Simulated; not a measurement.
**Generalised stacking fault on (111) (shuffle set) of a GaAs-GaSb solid solution (48 atoms): cheaper and dearer calculations compared**

The cell holds 48 atoms: 24 Ga, 10 Sb and 14 As. Cell: a = 8.267 Å, b = 7.159 Å, c = 20.540 Å, α = 90.0°, β = 80.3°, γ = 90.0°. It derives from GaAs and GaSb. zinc-blende GaAs (a = 5.8453 A), cell with z along [111], 2 x 1 x 2 periods; the third cell vector is tilted by 0.833 of 1/2[1-10] and lengthened by 0 A, so the cell holds one fault (shuffle set); displaced by a Gaussian of 0.01 A; 10 of 24 As sites given to Sb at random (lattice constant by Vegard's rule between GaAs and GaSb). The structure's axis is c.

| Property | Result |
| --- | --- |
| method | Kohn-Sham DFT, PBE, PAW (set soft_2), plane waves (and 4 further levels or steps) |
| program | unnamed code |
| settings of one run | cutoff 420 eV, 2×2×1 k-mesh, Fermi-Dirac occupations, smearing width 0.05 eV, threads 8, repeats 1×1×1 |
| cost | 7 runs, 10 min in all on 8 threads of Arm Neoverse V2, shared host (the runs of this entry) |
| notes | At 48 atoms the run with support functions high takes roughly 6.5 times the time of plane waves (whose run also made extra analyses, so the like-for-like ratio is larger), in 18 SCF cycles against 8. The geometry was built by rule, was displaced at random and isn’t relaxed at this level: its force components are 0.52 eV/Å r.m.s. The host structure and its lattice constant were typed by rule, without a check against the phase diagram. The levels lack spin–orbit coupling, which is large for the heavy elements here. |
| free energy per atom | -4658.9838 eV/atom |
| density | 5.46 g/cm³ |
| pressure | 3.55 GPa |
| r.m.s. force component | 0.5162 eV/Å |
| wall time of the 7 DFT runs | 10 min |

No finished run tests a higher cutoff or a denser k-mesh on its own, so convergence there is open, and in a cell without a clear gap sampling can be the largest error. Of the numerical variants, support functions high (0.018 %), cutoff 350 eV (0.15 %) and cutoff 300 eV (0.74 %) stay within 1 % of the reference. Among the changes of functional, dispersion, potentials or spin set against this reference, functional RPBE moves the forces most, by 11 meV/Å r.m.s. (2.2 %).

[Hosts, paths, dates, database ids (printed as entryN), source tags and the programs' standing remarks are cut or masked in the printed files.]
